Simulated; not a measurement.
# Simulated STM of 1T-SnI2, 2 layers, AA, part 3 of 3

What would an STM show on 1T-SnI2, 2 layers, AA at several biases?

Plane-wave DFT, PBE-D3(BJ), built-in PAW (the session's first sound run).

So far. Step 2 (Relaxing the slab): The lattice constant a goes from 4.590 to 4.468 Å. Step 3 (Band densities for the images): Over the biases and setpoints the corrugation runs from 0.021 to 0.83 Å.

## 4. Varying the input

Level of this step: plane-wave DFT, PBE-D3(BJ), built-in PAW; Tersoff-Hamann images.

A run with a changed input: it repeats the earlier run that gave the images with kpoints.mp_grid.grid from [18, 18, 1] to [4, 4, 1]; its output block differs too.

The input, input.yaml:

```yaml
crystal:
  lattice:
    - [4.4679479249, 0.0, 0.0]
    - [-2.2339739624, 3.8693564057, 0.0]
    - [0.0, 0.0, 27.7511180663]
  atoms:
    - { symbol: I, position: [0.6666666667, 0.3333333333, 0.3062939655] }
    - { symbol: Sn, position: [0.0, 0.0, 0.3739413086] }
    - { symbol: I, position: [0.3333333333, 0.6666666667, 0.4414664047] }
    - { symbol: I, position: [0.6666666667, 0.3333333333, 0.5585335953] }
    - { symbol: Sn, position: [0.0, 0.0, 0.6260586914] }
    - { symbol: I, position: [0.3333333333, 0.6666666667, 0.6937060345] }
kpoints:
  mp_grid: { grid: [4, 4, 1] }
hamiltonian:
  xc: pbe
  dispersion: d3bj
scf:
  occupations: { method: fermi_dirac, width: 0.05 }
  convergence: { dr2_threshold: 1.0e-09 }
  n_extra_bands: 13
efield:
  axis: 3
  dipole_correction: true
  ramp_position: 0.97
  ramp_width: 0.06
output:
  band_densities: [{ e_range: [-1.5, 0] }, { e_range: [0, 1.5] }]
  write_potential: true
  write_density: true
  volumetric_format: npy
```

Launch:

```sh
$ dft run input.yaml --threads 2 --pin off --max-ram 3072MiB --backend cpu --events-out ev --progress --plain --runs-dir out
```

Numbers of over 12 decimals in the logs are rounded to 6 here.

Output:

```text
[...]
Crystal: 6 atoms, lattice volume = 479.764 Å³
Basis set: ecut = 420 eV, 9435 PW (Γ)
Bands: 61, of which v1, the nominal top of the filled ones, is band 48 counted from 1 (47 counted from 0)
Symmetry: 6 space group operations
k-points: 4 of 16 (time reversal used)
[...]
SCF iter   1: F=—  HF=-42104.714801 eV  |F-HF|=—  |Δ(HF+E_count)|=         —  Δρ=8.12e-4  dr2=1.19e-2  ethr=1.77e-3  p=0.000 e·Å  D=1.00e-13 V/Å  ΔV_dip=-0.00 eV  dr2_dipole=2.20e-8  V_vac-E_F(+/−)=4.96/4.96 eV  ⟨swp⟩=10.5  Hψ=1229  notcnv=0  defer=2
[...]
SCF iter  10: F=-42104.715233 eV  HF=-42104.715233 eV  |F-HF|=8.15e-10  |Δ(HF+E_count)|=   1.46e-8  Δρ=2.38e-7  dr2=4.72e-10  ethr=1.04e-12  p=0.000 e·Å  D=2.55e-7 V/Å  ΔV_dip=-0.00 eV  dr2_dipole=5.72e-12  V_vac-E_F(+/−)=4.78/4.78 eV  ⟨swp⟩=13.2  Hψ=1166  notcnv=0
SCF 1 converged in 10 iterations: F = -42104.715233 eV  dr2 = 4.72e-10
[...]
SCF converged after 10 iterations
Free energy (F): -42104.715233 eV
[...]
Internal energy: -42104.715233 eV  (E = F + TS)
E sigma→0 (E₀):  -42104.715233 eV
Fermi energy:    0.880199 eV
Dipole field:    D = -0.000002 V/Å  (p = -0.000005 e·Å, saw-weighted, corrected)
Work function:   Φ+ = 4.7752 eV   Φ− = 4.7752 eV
[...]
--- Band table (eV) ---
  k-point 0: bands = [... 44 lower, -1.1860, -1.1860, -0.7795, -0.1674, 1.8523, 1.9998, 2.6889, 2.6889, ... 9 higher]
  k-point 1: bands = [... 44 lower, -1.3259, -1.1807, -0.4814, -0.1998, 2.3479, 2.6617, 3.0796, 3.2174, ... 9 higher]
  k-point 2: bands = [... 44 lower, -1.4861, -1.3043, -0.9789, -0.7043, 2.4909, 2.7276, 3.2230, 3.2278, ... 9 higher]
  k-point 3: bands = [... 44 lower, -1.4566, -1.4216, -0.4749, -0.2825, 2.8282, 3.0392, 3.3272, 3.3440, ... 9 higher]
--- Band densities, each state counted as filled ---
  window                                       electrons  max residual (eV)  cut levels
  e_range: [-1.5, 0]                            3.125000             2.5e-6           0
  e_range: [0, 1.5]                             1.000000             1.4e-4           0
```

Wall time 6 s (2 threads of Intel Xeon Platinum 8488C (Sapphire Rapids), shared host); peak memory 0.71 GiB; 11 s of CPU time.

```
                                    quantity  this run  earlier run  difference
          ionisation energy, upper face (eV)     5.823        5.777       0.046
          electron affinity, upper face (eV)     3.803        3.807     -0.0044
                      gap on the k-mesh (eV)     2.020        1.970       0.050
              decay constant at -1.5 V (Å⁻¹)     1.383        1.336       0.046
corrugation at -1.5 V, setpoint from 3 Å (Å)    0.9245       0.8261       0.098
              decay constant at +1.5 V (Å⁻¹)    0.9548       0.9296       0.025
corrugation at +1.5 V, setpoint from 3 Å (Å)    0.3617       0.2735       0.088
```

What moves beyond 0.01 in its unit (for the dipole 0.5 % and 5e-5 e·Å, for corrugations under 0.1 Å a tenth of their size): corrugation at -1.5 V, setpoint from 3 Å (+0.0984 Å), corrugation at +1.5 V, setpoint from 3 Å (+0.0882 Å), gap on the k-mesh (+0.05 eV), decay constant at -1.5 V (+0.0462 Å⁻¹) and ionisation energy, upper face (+0.0456 eV), among others.

The change shows in the results, which are not taken further.

## 5. The same run with other settings: accuracy = "high"

Another changed input: it repeats the earlier run that gave the images with accuracy to high; its output block differs too.

Changes to input.yaml since step 4:

```diff
@@ -13,3 +13,3 @@
 kpoints:
-  mp_grid: { grid: [4, 4, 1] }
+  mp_grid: { grid: [18, 18, 1] }
 hamiltonian:
@@ -31 +31,2 @@
   volumetric_format: npy
+accuracy: high
```

Output:

```text
[...]
Crystal: 6 atoms, lattice volume = 479.764 Å³
Basis set: ecut = 420 eV, 9435 PW (Γ)
Bands: 61, of which v1, the nominal top of the filled ones, is band 48 counted from 1 (47 counted from 0)
Symmetry: 6 space group operations
k-points: 37 of 324 (time reversal used)
[...]
SCF iter   1: F=—  HF=-42104.724061 eV  |F-HF|=—  |Δ(HF+E_count)|=         —  Δρ=8.28e-4  dr2=1.24e-2  ethr=1.77e-3  p=0.000 e·Å  D=5.73e-14 V/Å  ΔV_dip=-0.00 eV  dr2_dipole=2.81e-10  V_vac-E_F(+/−)=4.88/4.88 eV  ⟨swp⟩=10.6  Hψ=11656  notcnv=0  defer=28
[...]
SCF iter  10: F=-42104.724498 eV  HF=-42104.724498 eV  |F-HF|=8.80e-10  |Δ(HF+E_count)|=   2.01e-9  Δρ=2.84e-7  dr2=5.61e-10  ethr=1.04e-12  p=-0.000 e·Å  D=-8.67e-7 V/Å  ΔV_dip=0.00 eV  dr2_dipole=1.03e-10  V_vac-E_F(+/−)=4.70/4.70 eV  ⟨swp⟩=12.7  Hψ=11042  notcnv=0
SCF 1 converged in 10 iterations: F = -42104.724498 eV  dr2 = 5.61e-10
[...]
SCF converged after 10 iterations
Free energy (F): -42104.724498 eV
[...]
Internal energy: -42104.724498 eV  (E = F + TS)
E sigma→0 (E₀):  -42104.724498 eV
Fermi energy:    0.955591 eV
Dipole field:    D = 0.000008 V/Å  (p = 0.000021 e·Å, saw-weighted, corrected)
Work function:   Φ+ = 4.7021 eV   Φ− = 4.7023 eV
[...]
--- Band table (eV; the first three rows and the last of 37) ---
  k-point 0: bands = [... 44 lower, -1.1899, -1.1899, -0.7808, -0.1681, 1.8503, 1.9983, 2.6865, 2.6865, ... 9 higher]
  k-point 1: bands = [... 44 lower, -1.2484, -1.1683, -0.5997, -0.1408, 1.9657, 2.0868, 2.6969, 2.7177, ... 9 higher]
  k-point 2: bands = [... 44 lower, -1.2424, -1.1447, -0.3507, -0.1200, 2.1853, 2.3124, 2.6618, 2.8022, ... 9 higher]
  k-point 36: bands = [... 44 lower, -1.4754, -1.4754, -0.6000, -0.2637, 2.9675, 2.9675, 3.4571, 3.4571, ... 9 higher]
--- Band densities, each state counted as filled ---
  window                                       electrons  max residual (eV)  cut levels
  e_range: [-1.5, 0]                            2.759259             2.1e-6           0
  e_range: [0, 1.5]                             0.679012             3.1e-4           0
```

Wall time 57 s (2 threads); peak memory 1.5 GiB; 1.9 min of CPU time.

Numbers from this step:

| Property | Result |
| --- | --- |
| dipole along the normal | 2.11e-5 e·Å |
| decay constant at +1.5 V | 0.9295 Å⁻¹ |

Tip height over the top atom over a1 and a2. Constant current at the density 4.285e-05 e/Å^3, sample bias -1.5 V.

Values in Å, 12 rows by 16 columns, each cell a mean:
```
2.69 2.76 2.86 2.95 3.03 3.09 3.13 3.15 3.15 3.12 3.07 3.01 2.92 2.83 2.74 2.68
2.78 2.88 2.98 3.07 3.14 3.19 3.22 3.22 3.21 3.17 3.11 3.03 2.93 2.82 2.74 2.71
2.90 3.01 3.10 3.18 3.23 3.27 3.28 3.27 3.23 3.18 3.10 3.01 2.90 2.79 2.75 2.79
2.98 3.08 3.17 3.23 3.27 3.29 3.29 3.27 3.22 3.15 3.06 2.95 2.84 2.76 2.76 2.85
3.04 3.13 3.21 3.25 3.28 3.28 3.27 3.23 3.16 3.07 2.96 2.84 2.74 2.72 2.80 2.91
3.06 3.14 3.20 3.24 3.25 3.24 3.21 3.16 3.07 2.97 2.84 2.72 2.66 2.70 2.82 2.94
3.05 3.11 3.15 3.17 3.17 3.14 3.09 3.02 2.91 2.79 2.65 2.57 2.58 2.69 2.83 2.95
3.00 3.05 3.08 3.09 3.07 3.03 2.97 2.88 2.76 2.63 2.53 2.50 2.57 2.69 2.81 2.92
2.91 2.94 2.95 2.94 2.91 2.86 2.79 2.72 2.63 2.57 2.55 2.57 2.62 2.70 2.78 2.85
2.82 2.83 2.83 2.81 2.79 2.76 2.73 2.71 2.70 2.69 2.69 2.69 2.70 2.73 2.76 2.79
2.70 2.70 2.71 2.73 2.76 2.80 2.84 2.87 2.89 2.89 2.87 2.85 2.81 2.77 2.74 2.71
2.66 2.68 2.73 2.80 2.87 2.93 2.98 3.01 3.02 3.01 2.99 2.94 2.88 2.81 2.74 2.68
```
Columns: a1 from 0 to 0.944; rows upwards: a2 from 0 to 0.944.

Tip height over the top atom over a1 and a2. Constant current at the density 4.941e-05 e/Å^3, sample bias +1.5 V.

Ten even steps from '0' (2.88 Å) to '9' (3.16 Å):
```
011234566665432110
112456677766542111
124567888876542111
235678999876532111
346789999876432112
456899999865421112
467899998764321123
567899987653211123
567888876532100123
566777665321000123
456666543210000123
445554432100000123
334433221000000122
222222111000001112
111111111111111111
111111122222221111
001112233333322111
001123445554432110
```
Columns: a1 from 0 to 0.944; rows upwards: a2 from 0 to 0.944.

```
                                    quantity  this run  earlier run  difference
          ionisation energy, upper face (eV)     5.777        5.777     -1.1e-4
          electron affinity, upper face (eV)     3.807        3.807     -9.7e-5
                      gap on the k-mesh (eV)     1.970        1.970     -9.6e-6
              decay constant at -1.5 V (Å⁻¹)     1.336        1.336     -2.4e-5
corrugation at -1.5 V, setpoint from 3 Å (Å)    0.8264       0.8261      3.0e-4
              decay constant at +1.5 V (Å⁻¹)    0.9295       0.9296     -5.4e-5
corrugation at +1.5 V, setpoint from 3 Å (Å)    0.2757       0.2735      0.0021
```

Nothing in the table moves by 0.01 in its unit.

## 6. Results

```json
{"ionisation energy, upper face": "5.78 eV", "filled states, sample bias -1.5 V, setpoint the mean density at 3 Å": "corrugation 0.83 Å, highest over I", "filled states, sample bias -1.5 V, setpoint the mean density at 4.5 Å": "corrugation 0.33 Å, highest over I", "filled states, sample bias -2.5 V, setpoint the mean density at 3 Å": "corrugation 0.75 Å, highest over I", "filled states, sample bias -2.5 V, setpoint the mean density at 4.5 Å": "corrugation 0.35 Å, highest over I", "empty states, sample bias +1 V, setpoint the mean density at 3 Å": "corrugation 0.20 Å, highest over Sn", "empty states, sample bias +1 V, setpoint the mean density at 4.5 Å": "corrugation 0.021 Å, highest over Sn", "empty states, sample bias +1.5 V, setpoint the mean density at 3 Å": "corrugation 0.27 Å, highest over I", "empty states, sample bias +1.5 V, setpoint the mean density at 4.5 Å": "corrugation 0.10 Å, highest over I", "empty states, sample bias +2.5 V, setpoint the mean density at 3 Å": "corrugation 0.61 Å, highest over I", "empty states, sample bias +2.5 V, setpoint the mean density at 4.5 Å": "corrugation 0.24 Å, highest over I"}
```

In words: The bright spots lie over I in the filled states and over Sn or, by bias and height, over I in the empty states, with corrugations from 0.021 to 0.83 Å. Atoms moved by up to 1.9 Å in the relaxation, so the end structure is to be read from its coordinates and not from the name. Between 3 and 5 Å the density falls as exp(−2κz) with κ from 0.93 to 1.41 Å⁻¹, so the current drops by a factor of 6.4 to 17 per ångström. Biases count from the Fermi level of the run, which lies in the gap, so windows that don't reach a band edge give no image. The Tersoff-Hamann model takes an s-wave tip and leaves out forces between tip and sample. Spin-orbit coupling is left out, which matters for the bands of elements this heavy.

[Logs are printed without paths, hosts, clocks, repeated set-up lines and the standing remarks that a program may print on its own settings, such as how far it seeks lower states.]

[Hosts, paths, dates, database ids (printed as entryN), source tags and the programs' standing remarks are cut or masked in the printed files.]
